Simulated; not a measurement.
### 1T-CaClI monolayer in a perpendicular field

The cell holds 3 atoms: 1 I, 1 Ca and 1 Cl. Cell: a = 4.254 Å, b = 4.254 Å, c = 21.198 Å, α = 90.0°, β = 90.0°, γ = 120.0°. Vacuum lies along c.

```xyz
3
Lattice="4.2543 0.0000 0.0000 -2.1271 3.6843 0.0000 0.0000 0.0000 21.1977" Properties=species:S:1:pos:R:3
I     2.1271    1.2281    9.0000
Ca    0.0000    0.0000   10.8936
Cl    0.0000    2.4562   12.1977
```

- method: plane-wave DFT, PBE-D3(BJ), built-in PAW (set soft_1); PAW set soft_1 (and 1 further level or step)
- program: unnamed code
- settings of one run: cutoff 420 eV, 12×12×1 k-mesh, smearing width 0.02585 eV, 1 layers, stack 1T-CaClI monolayer, PAW set soft 1
- cost: 4 runs, 2.2 min in all on 2 threads of Arm Neoverse V1, shared host (the runs of this entry)
- notes: The program’s warnings: xc potential rough in thin density. Semilocal functionals give gaps that are too small, and excitons are not included. Spin-orbit coupling is left out, which matters for the bands of elements this heavy.
- gap without field: 3.88 eV
- ionisation energy, upper face: 6.18 eV
- electron affinity, upper face: 2.30 eV
- step between the vacuum levels: -0.429 eV
- equivalent conductor thickness, atoms held: 4.42 Å

The induced dipole equals that of a perfect conductor 4.42 Å thick, while the outer atoms lie 3.20 Å apart; an out-of-plane ε follows only once a thickness t is chosen, by 1 − 1/ε = 4.42 Å / t. The two faces differ: the vacuum level above lies 0.43 eV lower than the one below.

**1T-NbSTe monolayer in a perpendicular field**

The cell holds 3 atoms: 1 Te, 1 Nb and 1 S. Its edges and angles: a = 3.487 Å, b = 3.487 Å, c = 21.384 Å, α = 90.0°, β = 90.0°, γ = 120.0°. Vacuum lies along c.

```xyz
3
Lattice="3.4874 0.0000 0.0000 -1.7437 3.0201 0.0000 0.0000 0.0000 21.3845" Properties=species:S:1:pos:R:3
Te    1.7437    1.0067    9.0000
Nb    0.0000    0.0000   10.9668
S     0.0000    2.0134   12.3845
```

| Property | Result |
| --- | --- |
| method | plane-wave DFT, PBE-D3(BJ), built-in PAW (set soft_1); PAW set soft_1 (and 1 further level or step) |
| program | unnamed code |
| settings of one run | cutoff 420 eV, 12×12×1 k-mesh, smearing width 0.02585 eV, 1 layers, stack 1T-NbSTe monolayer, PAW set soft 1 |
| cost | 4 runs, 4 min in all on 2 threads of Arm Neoverse V1, shared host (the runs of this entry) |
| notes | The program’s warnings: xc potential rough in thin density. There is no gap over 0.03 eV, with or without the field. The first relaxation ran with spin and lost its moment, and the later runs have none; other magnetic states were not tried. Spin-orbit coupling is left out, which matters for the bands of elements this heavy. |
| gap without field | none |
| work function, upper face | 5.17 eV |
| step between the vacuum levels | 0.884 eV |
| equivalent conductor thickness, atoms held | 5.71 Å |

The induced dipole equals that of a perfect conductor 5.71 Å thick, while the outer atoms lie 3.38 Å apart. The two faces differ: the vacuum level above lies 0.88 eV higher than the one below.

[Logs are printed without paths, hosts, clocks, repeated set-up lines and the standing remarks that a program may print on its own settings, such as how far it seeks lower states.]

[Hosts, paths, dates, database ids (printed as entryN), source tags and the programs' standing remarks are cut or masked in the printed files.]

[Maps of the electrostatic potential energy from the program leave out the sawtooth potential of an applied field or a dipole correction, so their vacuum need not be flat; planar profiles and work functions include it.]
